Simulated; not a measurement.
# Resistivity from frozen vibrations: Nb(100) with 4 thermally displaced layers, 2x2

How much do lattice vibrations at 273 K scatter the electrons of Nb? Layers with random displacements are laid between perfect leads, and the resistance is followed against their length.

Method: plane-wave DFT, PBE, PAW files; ballistic transport by layer matching (Landauer), zero bias; PAW set soft_1.

**1. The structure**

The cell holds 56 atoms: 56 Nb. Its edges and angles: a = 6.613 Å, b = 6.613 Å, c = 23.144 Å, α = 90.0°, β = 90.0°, γ = 90.0°. It derives from Nb. Regions: lead, 40 atoms (40 Nb); scattering region, 16 atoms (16 Nb). The structure is stacked along c, and the current runs across the ab planes.

**2. With 4 displaced layers**

Each atom of 4 layers is moved at random, by amounts drawn from a normal law 0.0762 Å wide in each direction from the Debye model (275 K) at 273 K. The layers about the cell's end stay perfect and serve as the lead. Disorder leaves little or no symmetry, which makes such runs dear. Energies from -0.05 to 0.05 eV in steps of 0.05 eV are too few for the program's thermal sum, so it prints no conductance; for a metal the transmission near the Fermi level serves, at a fraction of the cost.

input.yaml

```yaml
crystal:
  lattice:
    - [6.6126, 0.0, 0.0]
    - [0.0, 6.6126, 0.0]
    - [0.0, 0.0, 23.1441]
  atoms:
    - { symbol: Nb, position: [0.0, 0.0, 0.0357142857] }
    - { symbol: Nb, position: [0.0, 0.5, 0.0357142857] }
    - { symbol: Nb, position: [0.5, 0.0, 0.0357142857] }
    - { symbol: Nb, position: [0.5, 0.5, 0.0357142857] }
    - { symbol: Nb, position: [0.25, 0.25, 0.1071428571] }
    - { symbol: Nb, position: [0.25, 0.75, 0.1071428571] }
    - { symbol: Nb, position: [0.75, 0.25, 0.1071428571] }
    - { symbol: Nb, position: [0.75, 0.75, 0.1071428571] }
    - { symbol: Nb, position: [0.0, 0.0, 0.1785714286] }
    - { symbol: Nb, position: [0.0, 0.5, 0.1785714286] }
    - { symbol: Nb, position: [0.5, 0.0, 0.1785714286] }
    - { symbol: Nb, position: [0.5, 0.5, 0.1785714286] }
    - { symbol: Nb, position: [0.25, 0.25, 0.25] }
    - { symbol: Nb, position: [0.25, 0.75, 0.25] }
    - { symbol: Nb, position: [0.75, 0.25, 0.25] }
    - { symbol: Nb, position: [0.75, 0.75, 0.25] }
    - { symbol: Nb, position: [0.0, 0.0, 0.3214285714] }
    - { symbol: Nb, position: [0.0, 0.5, 0.3214285714] }
    - { symbol: Nb, position: [0.5, 0.0, 0.3214285714] }
    - { symbol: Nb, position: [0.5, 0.5, 0.3214285714] }
    - { symbol: Nb, position: [0.2503942164, 0.2656768455, 0.3968914554] }
    - { symbol: Nb, position: [0.2441165511, 0.7465646402, 0.3911199043] }
    - { symbol: Nb, position: [0.7565685076, 0.24935362, 0.3953174337] }
    - { symbol: Nb, position: [0.728701763, 0.768061105, 0.3925394889] }
    - { symbol: Nb, position: [0.0078442413, 0.998425495, 0.4630369384] }
    - { symbol: Nb, position: [0.0053393047, 0.5095060081, 0.4636185674] }
    - { symbol: Nb, position: [0.4982384926, 0.0079055787, 0.4614187544] }
    - { symbol: Nb, position: [0.4825403206, 0.5045538377, 0.4620768259] }
    - { symbol: Nb, position: [0.227859947, 0.2406145861, 0.5341739883] }
    - { symbol: Nb, position: [0.2362432913, 0.732793037, 0.5358349731] }
    - { symbol: Nb, position: [0.7603445952, 0.2473121661, 0.533264831] }
    - { symbol: Nb, position: [0.7544386831, 0.7582691783, 0.5347260309] }
    - { symbol: Nb, position: [0.0062796018, 0.0120235538, 0.6064611289] }
    - { symbol: Nb, position: [0.9906207902, 0.5040081446, 0.6079582893] }
    - { symbol: Nb, position: [0.5126684678, 0.9851897696, 0.6049634602] }
    - { symbol: Nb, position: [0.4903365783, 0.4800081398, 0.607559341] }
    - { symbol: Nb, position: [0.25, 0.25, 0.6785714286] }
    - { symbol: Nb, position: [0.25, 0.75, 0.6785714286] }
    - { symbol: Nb, position: [0.75, 0.25, 0.6785714286] }
    - { symbol: Nb, position: [0.75, 0.75, 0.6785714286] }
    - { symbol: Nb, position: [0.0, 0.0, 0.75] }
    - { symbol: Nb, position: [0.0, 0.5, 0.75] }
    - { symbol: Nb, position: [0.5, 0.0, 0.75] }
    - { symbol: Nb, position: [0.5, 0.5, 0.75] }
    - { symbol: Nb, position: [0.25, 0.25, 0.8214285714] }
    - { symbol: Nb, position: [0.25, 0.75, 0.8214285714] }
    - { symbol: Nb, position: [0.75, 0.25, 0.8214285714] }
    - { symbol: Nb, position: [0.75, 0.75, 0.8214285714] }
    - { symbol: Nb, position: [0.0, 0.0, 0.8928571429] }
    - { symbol: Nb, position: [0.0, 0.5, 0.8928571429] }
    - { symbol: Nb, position: [0.5, 0.0, 0.8928571429] }
    - { symbol: Nb, position: [0.5, 0.5, 0.8928571429] }
    - { symbol: Nb, position: [0.25, 0.25, 0.9642857143] }
    - { symbol: Nb, position: [0.25, 0.75, 0.9642857143] }
    - { symbol: Nb, position: [0.75, 0.25, 0.9642857143] }
    - { symbol: Nb, position: [0.75, 0.75, 0.9642857143] }
kpoints:
  mp_grid: { grid: [4, 4, 1] }
hamiltonian:
  xc: pbe
  pseudopotentials: { kind: paw, paw: { folder: soft_1 } }
scf:
  occupations: { method: fermi_dirac, width: 0.1 }
output:
  transmission: { leads: [[0, 4]], kmesh: [8, 8], e_range: [-0.05, 0.05], de: 0.05 }
  write_potential: true
  write_density: true
  volumetric_format: npy
```

Command:

```
$ dft run input.yaml --threads 4 --pin off --max-ram 15360MiB --backend cpu --events-out ev --progress --plain --runs-dir out
```

Numbers of over 12 decimals in the logs are rounded to 6 here.

Output:

```text
Engine: dft, aarch64-unknown-linux-gnu
Pseudopotentials: kind: paw
Pseudopotential: Nb, paw, valence charge 13, recommended cutoff 420 eV (normal), soft_1/Nb.paw
Functional definition: PBE
  parameter kappa = 0.804
  parameter beta = 0.066725
  exchange = pbe_x(kappa = kappa, mu = beta*pi^2/3)
  correlation = pbe_c(beta = beta)
Crystal: 56 atoms, lattice volume = 1012.010 Å³
Basis set: ecut = 420 eV, 19757 PW (Γ)
Bands: 437, of which v1, the nominal top of the filled ones, is band 364 counted from 1 (363 counted from 0)
Symmetry: 1 space group operations
Space group: P1 (ITA 1), of the structure as read, at distance tolerance 1.0e-4 Å
k-points: 10 of 16 (time reversal used)
Non-local potential: Nb, projectors of the file, l = 0: 3, l = 1: 2, l = 2: 2, l = 3: 1
PAW form: soft (Blöchl's): semilocal exchange-correlation on the pseudo side does not see the compensation charge
PAW one-centre angular grid: Nb, 590 points (default); XC on 64 Gauss nodes
Initial density: superposition of atomic densities (chi_scale 0.1, normalization cell)
Initial wavefunctions: pseudopotential atomic-orbital guess
Functional: x = pbe(κ = 0.804, μ = 0.219515), c = pbe(β = 0.066725)
SCF iter   1: F=—  HF=-254955.516440 eV  |F-HF|=—  |Δ(HF+E_count)|=         —  Δρ=7.76e-2  dr2=7.12e1  ethr=3.10e-3  ⟨swp⟩=5.6  Hψ=17032  notcnv=0
preconditioner: auto → Kerker (q_TF=auto, 2.583 Å⁻¹)  [metal: Δε(μ)=0.007 eV  Ē_g=3.740 eV  σ=0.100 eV  W_gap=0.02  n_scr=294 (ndim 8)  ℏωp=19.5 eV  f_vac=0.000  D(μ)=75.64/eV (n_scr^D=846)]
SCF iter   2: F=—  HF=-254937.792287 eV  |F-HF|=—  |Δ(HF+E_count)|=    1.77e1  Δρ=4.61e-2  dr2=2.33e1  ethr=3.10e-3  ⟨swp⟩=2.9  Hψ=9110  notcnv=0  defer=59
SCF iter   3: F=—  HF=-254930.333087 eV  |F-HF|=—  |Δ(HF+E_count)|=    7.46e0  Δρ=6.03e-3  dr2=1.89e-1  ethr=3.10e-3  ⟨swp⟩=3.2  Hψ=8148  notcnv=0  defer=59
SCF iter   4: F=—  HF=-254930.368775 eV  |F-HF|=—  |Δ(HF+E_count)|=   3.57e-2  Δρ=8.29e-4  dr2=7.96e-3  ethr=2.60e-5  ⟨swp⟩=4.1  Hψ=8539  notcnv=0  defer=4
SCF iter   5: F=—  HF=-254930.369224 eV  |F-HF|=—  |Δ(HF+E_count)|=   4.50e-4  Δρ=1.65e-4  dr2=1.60e-4  ethr=1.09e-6  ⟨swp⟩=2.5  Hψ=7033  notcnv=0  defer=4
SCF iter   6: F=—  HF=-254930.369307 eV  |F-HF|=—  |Δ(HF+E_count)|=   8.22e-5  Δρ=2.61e-5  dr2=4.93e-6  ethr=2.20e-8  ⟨swp⟩=2.2  Hψ=7223  notcnv=0  defer=4
SCF iter   7: F=—  HF=-254930.368593 eV  |F-HF|=—  |Δ(HF+E_count)|=   7.14e-4  Δρ=3.81e-6  dr2=1.05e-7  ethr=6.78e-10  ⟨swp⟩=2.0  Hψ=5265  notcnv=0  defer=4
SCF iter   8: F=-254930.368593 eV  HF=-254930.368593 eV  |F-HF|=8.44e-10  |Δ(HF+E_count)|=   1.74e-8  Δρ=7.99e-7  dr2=5.17e-9  ethr=1.37e-11  ⟨swp⟩=8.6  Hψ=10720  notcnv=0
SCF 1 converged in 8 iterations: F = -254930.368593 eV  dr2 = 5.17e-9
  greatest PAW one-centre occupation: 0.998 electrons in one spin orbital (limit 2), on the Nb atom at site 30 (counted from 0), in its partial waves of l = 0
transmission: 144 of 1428 steps passed
transmission: 288 of 1428 steps passed
[...]
transmission: 1428 of 1428 steps passed
SCF converged after 8 iterations
Free energy (F): -254930.368593 eV
Harris-Foulkes:  -254930.368593 eV  (|F-HF|=8.44e-10)
Internal energy: -254927.747476 eV  (E = F + TS)
E sigma→0 (E₀):  -254929.058034 eV
Entropy (-TS):   -2.621117 eV (-46.806 meV/atom)
Fermi energy:    17.741996 eV
--- Per-component energies (eV) ---
  E_band       = -3809.630501
  E_kinetic    = 20916.306551
  E_local      = -36447.196779  (includes V_loc(G=0)·N_el)
  E_nonlocal   = 5318.902478
  E_hartree    = 12124.535856
  E_xc         = -9288.566616
  E_vxc        = -11247.105376  (∫ρ·V_xc dr)
  E_paw        = -172605.435449  (= ΣΔE_a)
  E_vpaw       = -6599.614268  (= ΣTr[D̂ρ^β])
  E_aug_tail   = 0.002173  (compensation charges beyond the density's cutoff)
  E_ewald      = -74946.295689
  E_smearing   = -2.621117  (= −TS)
  E_closure    = 0.000000  (closes the sum)
  Σ components = -254930.368593   (vs F -254930.368593, Δ=0.00e0)
--- Band table (eV; the first three rows and the last of 10) ---
  k-point 0: bands = [... 360 lower, 18.0786, 18.0837, 18.0880, 18.1036, 18.1072, 18.1341, 18.2616, 18.3004, ... 69 higher]
  k-point 1: bands = [... 360 lower, 17.9251, 17.9575, 17.9678, 17.9930, 18.0028, 18.0820, 18.0950, 18.1650, ... 69 higher]
  k-point 2: bands = [... 360 lower, 17.6678, 17.6778, 17.6910, 17.6953, 17.7104, 17.7221, 17.7482, 17.7703, ... 69 higher]
  k-point 9: bands = [... 360 lower, 17.1094, 17.1164, 17.1240, 17.1415, 17.1448, 17.1797, 17.1924, 17.1978, ... 69 higher]
--- Transmission ---
  basis      : 385 plane waves across, 42 finite elements along
  points     : 34, standing for a mesh of 8 x 8
  energies   : 3 from -0.050000 to 0.050000 eV about the Fermi level, 0.050000 eV apart; the leads are filled to 0.000000 eV, and channels, transmission and decay are at 0.000000 eV
  crystal 0  : Nb4, at the sites [0, 4], period 1.6531 Å, over 16.53 Å; its Hamiltonian steps by up to 2.3 meV
    offset         : up to 0.0000 Å between an atom of the period and one for which it stands
    channels       : 1.060938e1 a spin
    conductance    : none, the energies end too early or step too widely for 300 K: set another output.transmission.e_range or a lower de, or, where they end at an eighth of basis.ecutwfc, a higher one
  junction   : crystal 0 to crystal 0, 0.70 to 22.19 Å
    transmission   : 8.477052e0 a spin
    conductance    : none, the energies end too early or step too widely for 300 K: set another output.transmission.e_range or a lower de, or, where they end at an eighth of basis.ecutwfc, a higher one
```

Run time: 19 min. Hardware: 4 threads of Arm Neoverse V1, shared host; peak memory 8.3 GiB.

Reading the cycles: dr2 is the Hartree energy of the density residual (eV), the measure of convergence; HF is the Harris–Foulkes estimate of the energy, which meets the free energy F at convergence.

This step gave:

```yaml
free_energy: -254930.3686 eV
energy_at_zero_smearing: -254929.0580 eV
fermi_energy: 17.74 eV
cell_area: 43.73 Å²
transmission_per_spin_nearest_the_fermi_level: 8.477
open_channels_per_spin_nearest_the_fermi_level: 10.61
step_of_the_lead_s_potential: 2.3 meV
```

Per spin. Table of transmission, zone mean by energy, zero at the Fermi level:

```
energy (eV)  transmission, zone mean
    -0.0500                     8.99
     0.0000                     8.48
     0.0500                     8.35
```

Per spin. The open channels, zone mean, lead by energy, zero at the Fermi level:

```
energy (eV)  open channels, zone mean, lead
    -0.0500                            11.5
     0.0000                            10.6
     0.0500                            10.2
```

Transmission over k1 and k2. At 0.0000 eV from the Fermi level.

Ten even steps from '0' (3.7) to '9' (11.7):
```
04469643
34579754
45778776
69978799
46778775
34579754
03469644
00346430
```
Columns: k1 (b1) from -0.5 to 0.375; rows upwards: k2 (b2) from -0.5 to 0.375.

Open channels over k1 and k2. At 0.0000 eV from the Fermi level.

Ten even steps from '0' (4.0) to '9' (14.0):
```
05589855
65689865
68877788
99977799
68877788
65689865
05589855
00669660
```
Columns: k1 (b1) from -0.5 to 0.375; rows upwards: k2 (b2) from -0.5 to 0.375.

Over the solved energies the transmission per spin lies between 8.35 and 8.99, out of 10.8 channels of the lead on average (up to 11.5).

**3. With 8 displaced layers**

Each atom of 8 layers is moved at random, by amounts drawn from a normal law 0.0762 Å wide in each direction from the Debye model (275 K) at 273 K. A fresh draw is used; the growth of the resistance with length is what counts.

System of this step: Nb(100) with 8 thermally displaced layers, 2x2. The cell holds 72 atoms: 72 Nb. Cell: a = 6.613 Å, b = 6.613 Å, c = 29.757 Å, α = 90.0°, β = 90.0°, γ = 90.0°. It derives from Nb. Regions: lead, 40 atoms (40 Nb); scattering region, 32 atoms (32 Nb). The structure is stacked along c, and the current runs across the ab planes.

input.yaml

```yaml
crystal:
  lattice:
    - [6.6126, 0.0, 0.0]
    - [0.0, 6.6126, 0.0]
    - [0.0, 0.0, 29.7567]
  atoms:
    - { symbol: Nb, position: [0.0, 0.0, 0.0277777778] }
    - { symbol: Nb, position: [0.0, 0.5, 0.0277777778] }
    - { symbol: Nb, position: [0.5, 0.0, 0.0277777778] }
    - { symbol: Nb, position: [0.5, 0.5, 0.0277777778] }
    - { symbol: Nb, position: [0.25, 0.25, 0.0833333333] }
    - { symbol: Nb, position: [0.25, 0.75, 0.0833333333] }
    - { symbol: Nb, position: [0.75, 0.25, 0.0833333333] }
    - { symbol: Nb, position: [0.75, 0.75, 0.0833333333] }
    - { symbol: Nb, position: [0.0, 0.0, 0.1388888889] }
    - { symbol: Nb, position: [0.0, 0.5, 0.1388888889] }
    - { symbol: Nb, position: [0.5, 0.0, 0.1388888889] }
    - { symbol: Nb, position: [0.5, 0.5, 0.1388888889] }
    - { symbol: Nb, position: [0.25, 0.25, 0.1944444444] }
    - { symbol: Nb, position: [0.25, 0.75, 0.1944444444] }
    - { symbol: Nb, position: [0.75, 0.25, 0.1944444444] }
    - { symbol: Nb, position: [0.75, 0.75, 0.1944444444] }
    - { symbol: Nb, position: [0.0, 0.0, 0.25] }
    - { symbol: Nb, position: [0.0, 0.5, 0.25] }
    - { symbol: Nb, position: [0.5, 0.0, 0.25] }
    - { symbol: Nb, position: [0.5, 0.5, 0.25] }
    - { symbol: Nb, position: [0.2560851775, 0.241482318, 0.3091056549] }
    - { symbol: Nb, position: [0.2594761567, 0.7572331693, 0.3065847499] }
    - { symbol: Nb, position: [0.7610181366, 0.2346432948, 0.3071284751] }
    - { symbol: Nb, position: [0.7569495542, 0.7296195616, 0.3064446646] }
    - { symbol: Nb, position: [0.9971128341, 0.0090103568, 0.3599862111] }
    - { symbol: Nb, position: [0.9997896969, 0.5039528148, 0.3588660834] }
    - { symbol: Nb, position: [0.5069013599, 0.998789855, 0.362372877] }
    - { symbol: Nb, position: [0.4939836141, 0.5125230701, 0.3626616698] }
    - { symbol: Nb, position: [0.2479475081, 0.257285981, 0.4198942245] }
    - { symbol: Nb, position: [0.2706508789, 0.7318578722, 0.418929296] }
    - { symbol: Nb, position: [0.7553618829, 0.2489178572, 0.4140875391] }
    - { symbol: Nb, position: [0.7644944198, 0.7354531294, 0.4181192102] }
    - { symbol: Nb, position: [0.0150095387, 0.9815570409, 0.4714471559] }
    - { symbol: Nb, position: [0.984905735, 0.5028137565, 0.4761021295] }
    - { symbol: Nb, position: [0.5233300478, 0.9794997053, 0.4707491732] }
    - { symbol: Nb, position: [0.5081113349, 0.5182089544, 0.4733013857] }
    - { symbol: Nb, position: [0.2413974402, 0.2534256982, 0.5277351985] }
    - { symbol: Nb, position: [0.2476510259, 0.741532112, 0.5287699573] }
    - { symbol: Nb, position: [0.7535496158, 0.2489279644, 0.5272098018] }
    - { symbol: Nb, position: [0.7351858982, 0.7443947677, 0.5308687642] }
    - { symbol: Nb, position: [0.9978030096, 0.983401395, 0.5867522447] }
    - { symbol: Nb, position: [0.0061135532, 0.5243046254, 0.5834934927] }
    - { symbol: Nb, position: [0.4946805899, 0.9833097678, 0.5867250756] }
    - { symbol: Nb, position: [0.5296244955, 0.4905352503, 0.5816754614] }
    - { symbol: Nb, position: [0.2568735992, 0.2404267545, 0.6381957044] }
    - { symbol: Nb, position: [0.2459666398, 0.7522131386, 0.6416938703] }
    - { symbol: Nb, position: [0.7502544224, 0.2605943281, 0.6378131118] }
    - { symbol: Nb, position: [0.7537792655, 0.7253479001, 0.635174047] }
    - { symbol: Nb, position: [0.0091762707, 0.9931960304, 0.6959302164] }
    - { symbol: Nb, position: [0.006252813, 0.5152448603, 0.6965244693] }
    - { symbol: Nb, position: [0.5117251297, 0.9987125153, 0.6926554018] }
    - { symbol: Nb, position: [0.4915656888, 0.494373228, 0.6915497639] }
    - { symbol: Nb, position: [0.25, 0.25, 0.75] }
    - { symbol: Nb, position: [0.25, 0.75, 0.75] }
    - { symbol: Nb, position: [0.75, 0.25, 0.75] }
    - { symbol: Nb, position: [0.75, 0.75, 0.75] }
    - { symbol: Nb, position: [0.0, 0.0, 0.8055555556] }
    - { symbol: Nb, position: [0.0, 0.5, 0.8055555556] }
    - { symbol: Nb, position: [0.5, 0.0, 0.8055555556] }
    - { symbol: Nb, position: [0.5, 0.5, 0.8055555556] }
    - { symbol: Nb, position: [0.25, 0.25, 0.8611111111] }
    - { symbol: Nb, position: [0.25, 0.75, 0.8611111111] }
    - { symbol: Nb, position: [0.75, 0.25, 0.8611111111] }
    - { symbol: Nb, position: [0.75, 0.75, 0.8611111111] }
    - { symbol: Nb, position: [0.0, 0.0, 0.9166666667] }
    - { symbol: Nb, position: [0.0, 0.5, 0.9166666667] }
    - { symbol: Nb, position: [0.5, 0.0, 0.9166666667] }
    - { symbol: Nb, position: [0.5, 0.5, 0.9166666667] }
    - { symbol: Nb, position: [0.25, 0.25, 0.9722222222] }
    - { symbol: Nb, position: [0.25, 0.75, 0.9722222222] }
    - { symbol: Nb, position: [0.75, 0.25, 0.9722222222] }
    - { symbol: Nb, position: [0.75, 0.75, 0.9722222222] }
kpoints:
  mp_grid: { grid: [4, 4, 1] }
hamiltonian:
  xc: pbe
  pseudopotentials: { kind: paw, paw: { folder: soft_1 } }
scf:
  occupations: { method: fermi_dirac, width: 0.1 }
output:
  transmission: { leads: [[0, 4]], kmesh: [8, 8], e_range: [-0.05, 0.05], de: 0.05 }
  write_potential: true
  write_density: true
  volumetric_format: npy
```

Output:

```text
[...]
Crystal: 72 atoms, lattice volume = 1301.156 Å³
Basis set: ecut = 420 eV, 25467 PW (Γ)
Bands: 562, of which v1, the nominal top of the filled ones, is band 468 counted from 1 (467 counted from 0)
Symmetry: 1 space group operations
[...]
k-points: 10 of 16 (time reversal used)
[...]
SCF iter   1: F=—  HF=-327798.858141 eV  |F-HF|=—  |Δ(HF+E_count)|=         —  Δρ=7.78e-2  dr2=1.01e2  ethr=3.10e-3  ⟨swp⟩=6.0  Hψ=22219  notcnv=0  defer=1
[...]
SCF iter   8: F=-327766.176903 eV  HF=-327766.176903 eV  |F-HF|=4.66e-9  |Δ(HF+E_count)|=   1.85e-8  Δρ=1.09e-6  dr2=1.43e-8  ethr=1.07e-11  ⟨swp⟩=8.7  Hψ=13995  notcnv=0
SCF 1 converged in 8 iterations: F = -327766.176903 eV  dr2 = 1.43e-8
[...]
transmission: 192 of 1870 steps passed
transmission: 375 of 1870 steps passed
[...]
transmission: 1870 of 1870 steps passed
SCF converged after 8 iterations
Free energy (F): -327766.176903 eV
[...]
Internal energy: -327762.757905 eV  (E = F + TS)
E sigma→0 (E₀):  -327764.467404 eV
Entropy (-TS):   -3.418998 eV (-47.486 meV/atom)
Fermi energy:    17.755633 eV
[...]
--- Band table (eV; the first three rows and the last of 10) ---
  k-point 0: bands = [... 464 lower, 18.2035, 18.2155, 18.2912, 18.3054, 18.3532, 18.3644, 18.3773, 18.4004, ... 90 higher]
  k-point 1: bands = [... 464 lower, 17.9961, 18.0272, 18.0414, 18.0600, 18.0740, 18.0892, 18.1243, 18.1648, ... 90 higher]
  k-point 2: bands = [... 464 lower, 17.6882, 17.6897, 17.6987, 17.7048, 17.7218, 17.7289, 17.7462, 17.7588, ... 90 higher]
  k-point 9: bands = [... 464 lower, 17.1045, 17.1450, 17.1639, 17.1732, 17.1932, 17.2020, 17.2203, 17.2295, ... 90 higher]
--- Transmission ---
  basis      : 385 plane waves across, 55 finite elements along
  points     : 34, standing for a mesh of 8 x 8
[...]
channels       : 1.060938e1 a spin
[...]
junction   : crystal 0 to crystal 0, 0.70 to 28.80 Å
    transmission   : 6.847094e0 a spin
[...]
```

It took 27 min on 4 threads; peak memory 8.2 GiB.

Numbers from this step:

```
free energy                                   : -327766.1769 eV
energy at zero smearing                       : -327764.4674 eV
Fermi energy                                  : 17.76 eV
transmission per spin nearest the Fermi level : 6.847
step of the lead's potential                  : 1.6 meV
```

Per spin. Transmission, zone mean against energy, zero at the Fermi level:

```
energy (eV)  transmission, zone mean
    -0.0500                     7.12
     0.0000                     6.85
     0.0500                     6.68
```

Over the solved energies the transmission per spin lies between 6.68 and 7.12, out of 10.7 channels of the lead on average (up to 11.4).

(Part 1 of 2 ends here.)

[Logs are printed without paths, hosts, clocks, repeated set-up lines and the standing remarks that a program may print on its own settings, such as how far it seeks lower states.]

[Hosts, paths, dates, database ids (printed as entryN), source tags and the programs' standing remarks are cut or masked in the printed files.]
